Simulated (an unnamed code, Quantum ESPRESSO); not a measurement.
# Mg(0001), 3 layers, 2×2 cell, C on a top site: simulated STM images, part 5 of 5

Wanted: constant-height and constant-current maps of Mg(0001), 3 layers, 2×2 cell, C on a top site.

Quantum ESPRESSO 7.5; plane-wave DFT, PBE, GBRV ultrasoft pseudopotentials; geometry and cross-check by the unnamed code with PAW datasets.

So far. Step 2 (Relaxation with the unnamed code): The relaxation lowers the energy by 46 meV an atom. Held were the atoms numbered 1, 2, 3 and 4; the forces quoted are those on the free ones. Step 4 (Electrostatic potential): The vacuum slopes by 79 meV/Å, alike on both sides: the field of the images of an uncorrected polar slab, so these levels are no clean work functions.

## Step 10: Ground state, with ecutwfc = 32, ecutrho = 256 and conv_thr = 1e-06

A sensitivity test on the input.

Level of this step: plane-wave DFT, PBE, GBRV ultrasoft pseudopotentials (Quantum ESPRESSO 7.5).

The input, scf.w0.in:

```
&control
  prefix = 'scf.w0'
  outdir = './out'
  pseudo_dir = './pseudo'
  calculation = 'scf'
  tprnfor = .true.
/
&system
  ibrav = 0
  nat = 13
  ntyp = 2
  ecutwfc = 32
  ecutrho = 256
  occupations = 'smearing'
  smearing = 'gaussian'
  degauss = 0.01
/
&electrons
  conv_thr = 1e-06
  mixing_beta = 0.4
  electron_maxstep = 120
  mixing_mode = 'local-TF'
/
ATOMIC_SPECIES
  Mg  24.3050  mg_pbe_v1.4.uspp.F.UPF
  C   12.0110  c_pbe_v1.2.uspp.F.UPF
CELL_PARAMETERS angstrom
  6.42000000000225 0.00000000000000 0.00000000000000
  3.21000000000113 5.55988309229805 0.00000000000000
  0.00000000000000 0.00000000000000 22.21304000000000
ATOMIC_POSITIONS crystal
  Mg  0.000000000000 -0.000000000000 0.337639512600
  Mg  0.000000000000 0.500000000000 0.337639512600
  Mg  0.500000000000 -0.000000000000 0.337639512600
  Mg  0.500000000000 0.500000000000 0.337639512600
  Mg  0.333333333333 0.333333333333 0.479343521971
  Mg  0.344390438236 0.827804780882 0.455054383013
  Mg  0.827804780882 0.344390438236 0.455054383013
  Mg  0.827804780882 0.827804780882 0.455054383013
  Mg  0.000000000000 -0.000000000000 0.557736505412
  Mg  -0.001848554606 0.500924277303 0.608881179429
  Mg  0.500924277303 -0.001848554606 0.608881179429
  Mg  0.500924277303 0.500924277303 0.608881179429
  C   0.000000000000 -0.000000000000 0.650905213455
K_POINTS automatic
  6 6 1 0 0 0
```

Run with:

```
$ OMP_NUM_THREADS=1 mpirun -n 4 pw.x -nk 2 -in scf.w0.in > scf.w0.out
```

What it wrote:

```text
[banner, memory and clock lines left out]
Program PWSCF v.7.5 starts
[citation notice left out]

[...]
Message from routine setup:
[...]
bravais-lattice index     =            0
     lattice parameter (alat)  =      12.1320  a.u.
     unit-cell volume          =    5350.6345 (a.u.)^3
     number of atoms/cell      =           13
     number of atomic types    =            2
     number of electrons       =       124.00
     number of Kohn-Sham states=           74
     kinetic-energy cutoff     =      32.0000  Ry
     charge density cutoff     =     256.0000  Ry
     scf convergence threshold =      1.0E-06
     mixing beta               =       0.4000
     number of iterations used =            8  local-TF  mixing
     Exchange-correlation= SLA  PW   PBE  PBE
                           (   1   4   3   4   0   0   0)

[...]
PseudoPot. # 1 for Mg read from file:
     ./pseudo/mg_pbe_v1.4.uspp.F.UPF
     Pseudo is Ultrasoft, Zval = 10.0
     Generated by new atomic code, or converted to UPF format
     Using radial grid of  821 points,  7 beta functions with:
                l(1) =   0
                l(2) =   0
                l(3) =   0
                l(4) =   1
                l(5) =   1
                l(6) =   2
                l(7) =   2
     Q(r) pseudized with  8 coefficients,  rinner =    1.200   1.200   1.200
                                                       1.200   1.200

     PseudoPot. # 2 for C  read from file:
     ./pseudo/c_pbe_v1.2.uspp.F.UPF
     Pseudo is Ultrasoft + core correction, Zval =  4.0
     Generated by new atomic code, or converted to UPF format
     Using radial grid of  721 points,  4 beta functions with:
                l(1) =   0
                l(2) =   0
                l(3) =   1
                l(4) =   1
     Q(r) pseudized with  8 coefficients,  rinner =    1.100   1.100   1.100

     atomic species   valence    mass     pseudopotential
     Mg               10.00    24.30500     Mg( 1.00)
     C                 4.00    12.01100     C ( 1.00)

      6 Sym. Ops. (no inversion) found

[...]
number of k points=     7  Gaussian smearing, width (Ry)=  0.0100
[...]
Dense  grid:   370203 G-vectors     FFT dimensions: (  64,  64, 216)

     Smooth grid:   130783 G-vectors     FFT dimensions: (  45,  45, 160)

     Initial potential from superposition of free atoms

     starting charge     120.3972, renormalised to     124.0000

     negative rho (up, down):  3.034E-04 0.000E+00
     Starting wfcs are   64 randomized atomic wfcs +   10 random wfcs

     Self-consistent Calculation

     iteration #  1     ecut=    32.00 Ry     beta= 0.40
     Davidson diagonalization with overlap
     ethr =  1.00E-02,  avg # of iterations =  7.0

     negative rho (up, down):  6.327E-03 0.000E+00

     total energy              =   -1515.12622744 Ry
     estimated scf accuracy    <       3.68380859 Ry

     iteration #  2     ecut=    32.00 Ry     beta= 0.40
[...]
negative rho (up, down):  1.254E-02 0.000E+00

[...]
total energy              =   -1515.06109868 Ry
     estimated scf accuracy    <       1.36578068 Ry

     iteration #  3     ecut=    32.00 Ry     beta= 0.40
[...]
negative rho (up, down):  3.718E-02 0.000E+00

[...]
total energy              =   -1514.68451840 Ry
     estimated scf accuracy    <       0.67882549 Ry

     iteration #  4     ecut=    32.00 Ry     beta= 0.40
[...]
negative rho (up, down):  4.674E-02 0.000E+00

[...]
total energy              =   -1514.74522510 Ry
     estimated scf accuracy    <       0.08283428 Ry

     iteration #  5     ecut=    32.00 Ry     beta= 0.40
[...]
negative rho (up, down):  5.272E-02 0.000E+00

[...]
total energy              =   -1514.74311043 Ry
     estimated scf accuracy    <       0.03705711 Ry

     iteration #  6     ecut=    32.00 Ry     beta= 0.40
[...]
negative rho (up, down):  5.007E-02 0.000E+00

[...]
total energy              =   -1514.74386850 Ry
     estimated scf accuracy    <       0.00734051 Ry

[...]
iteration # 10     ecut=    32.00 Ry     beta= 0.40
[...]
negative rho (up, down):  4.218E-03 0.000E+00

[...]
total energy              =   -1514.74151806 Ry
     estimated scf accuracy    <       0.00008971 Ry

     iteration # 11     ecut=    32.00 Ry     beta= 0.40
[...]
negative rho (up, down):  1.349E-03 0.000E+00

[...]
total energy              =   -1514.74147457 Ry
     estimated scf accuracy    <       0.00003356 Ry

     iteration # 12     ecut=    32.00 Ry     beta= 0.40
[...]
negative rho (up, down):  5.079E-04 0.000E+00

[...]
total energy              =   -1514.74147150 Ry
     estimated scf accuracy    <       0.00000190 Ry

     iteration # 13     ecut=    32.00 Ry     beta= 0.40
[...]
negative rho (up, down):  3.298E-04 0.000E+00

[...]
End of self-consistent calculation

          k = 0.0000 0.0000 0.0000 ( 16275 PWs)   bands (ev):

   -77.2177 -77.2161 -77.2161 -76.9977 -76.9480 -76.9464 -76.9464 -76.9271
   -76.8269 -76.8252 -76.8252 -76.1101 -44.0039 -44.0018 -44.0018 -43.9674
   -43.9670 -43.9670 -43.9585 -43.9506 -43.9506 -43.7891 -43.7467 -43.7467
   -43.7334 -43.7312 -43.7312 -43.7078 -43.7004 -43.7004 -43.6923 -43.6919
   -43.6899 -43.6899 -43.6855 -43.6855 -43.6020 -43.5997 -43.5997 -43.5982
   -43.5876 -43.5876 -43.5765 -43.5765 -43.5765 -42.8998 -42.8998 -42.8409
    -9.1456  -6.7693  -5.3162  -3.7053  -2.4491  -2.2351  -2.2351  -2.0225
    -2.0225  -1.8982  -1.7235  -1.7235  -1.7167  -1.1708  -0.9798  -0.5839
    -0.5839  -0.2504  -0.2504  -0.0952   0.5122   0.8980   0.8980   0.9837
     1.9603   1.9604

          k = 0.0000 0.1925 0.0000 ( 16325 PWs)   bands (ev):

   -77.2176 -77.2162 -77.2162 -76.9977 -76.9479 -76.9466 -76.9465 -76.9271
   -76.8268 -76.8254 -76.8253 -76.1101 -44.0034 -44.0020 -44.0017 -43.9673
   -43.9668 -43.9666 -43.9595 -43.9519 -43.9508 -43.7889 -43.7468 -43.7467
   -43.7329 -43.7314 -43.7311 -43.7072 -43.7009 -43.7003 -43.6934 -43.6918
   -43.6911 -43.6900 -43.6858 -43.6856 -43.6016 -43.5999 -43.5997 -43.5977
   -43.5880 -43.5875 -43.5776 -43.5776 -43.5766 -42.9003 -42.9000 -42.8408
    -9.1329  -6.6385  -5.2088  -3.7400  -3.4406  -2.7413  -2.7260  -2.4347
    -2.0196  -1.8103  -1.5069  -1.2616  -1.2535  -1.0701  -0.9080  -0.5734
    -0.3665  -0.0638   0.0711   0.3761   0.8906   1.0162   1.0655   1.2317
     1.9668   2.0019

[...]
the Fermi energy is    -0.7053 ev

!    total energy              =   -1514.74147137 Ry
     estimated scf accuracy    <       0.00000059 Ry
     smearing contrib. (-TS)   =      -0.00462104 Ry
     internal energy E=F+TS    =   -1514.73685033 Ry

     The total energy is F=E-TS. E is the sum of the following terms:
     one-electron contribution =   -5319.74775650 Ry
     hartree contribution      =    2606.18643821 Ry
     xc contribution           =    -205.02745190 Ry
     ewald contribution        =    1403.85191986 Ry

     convergence has been achieved in  13 iterations

     negative rho (up, down):  3.298E-04 0.000E+00

     Forces acting on atoms (cartesian axes, Ry/au):

     atom    1 type  1   force =    -0.00000000   -0.00000000   -0.00078449
     atom    2 type  1   force =     0.00340656   -0.00196678    0.00083737
     atom    3 type  1   force =     0.00000000    0.00393356    0.00083737
     atom    4 type  1   force =    -0.00340656   -0.00196678    0.00083737
     atom    5 type  1   force =    -0.00000000   -0.00000000    0.00030309
     atom    6 type  1   force =     0.00009410   -0.00005433   -0.00021529
     atom    7 type  1   force =     0.00000000    0.00010865   -0.00021529
     atom    8 type  1   force =    -0.00009410   -0.00005433   -0.00021529
     atom    9 type  1   force =     0.00000000    0.00000000    0.00030208
     atom   10 type  1   force =    -0.00010220    0.00005900   -0.00039945
     atom   11 type  1   force =     0.00000000   -0.00011801   -0.00039945
     atom   12 type  1   force =     0.00010220    0.00005900   -0.00039945
     atom   13 type  2   force =     0.00000000    0.00000000   -0.00048856

     Total force =     0.007089     Total SCF correction =     0.002495
     SCF correction compared to forces is large: reduce conv_thr to get better values

[...]
```

The changed values were drawn from a wide range, not chosen for quality; the comparison shows what they did here together.

Beside the run it was changed from:

| quantity | this run | unchanged run | difference |
| --- | --- | --- | --- |
| free energy (eV) | -20609.11 | -20609.67 | 0.56 |
| SCF iterations | 13 | 15 |  |

The free energy moves by +43 meV an atom.

## Step 11: Results

- corrugation, -0.5 to 0 eV, current set at 2.5 Å: 1.10 Å
- corrugation, -0.5 to 0 eV, current set at 3.5 Å: 0.89 Å
- corrugation, 0 to 0.5 eV, current set at 2.5 Å: 0.81 Å
- corrugation, 0 to 0.5 eV, current set at 3.5 Å: 0.72 Å
- corrugation, -1.5 to 0 eV, current set at 2.5 Å: 0.85 Å
- corrugation, -1.5 to 0 eV, current set at 3.5 Å: 0.73 Å

The largest range of heights, 1.10 Å, belongs to the window -0.5 to 0 eV. For filled states (-0.5 to 0 eV) the brightest point lies 0.0 Å, in the plane, from a top C atom, and the map's contrast (largest over least) is 15. For empty states (0 to 0.5 eV) the brightest point lies 0.0 Å, in the plane, from a top C atom, and the map's contrast (largest over least) is 7.2. Corrugations from the two codes differ by at most 0.06 Å. The images are Tersoff-Hamann maps for an s-wave tip at heights below those of a real microscope, with no tip-induced band bending.

[Logs are printed without paths, hosts, clocks, repeated set-up lines and the standing remarks that a program may print on its own settings, such as how far it seeks lower states.]

[Hosts, paths, dates, database ids (printed as entryN), source tags and the programs' standing remarks are cut or masked in the printed files.]

[Maps of the electrostatic potential energy from the unnamed code leave out the sawtooth potential of an applied field or a dipole correction, so their vacuum need not be flat; planar profiles and work functions include it.]
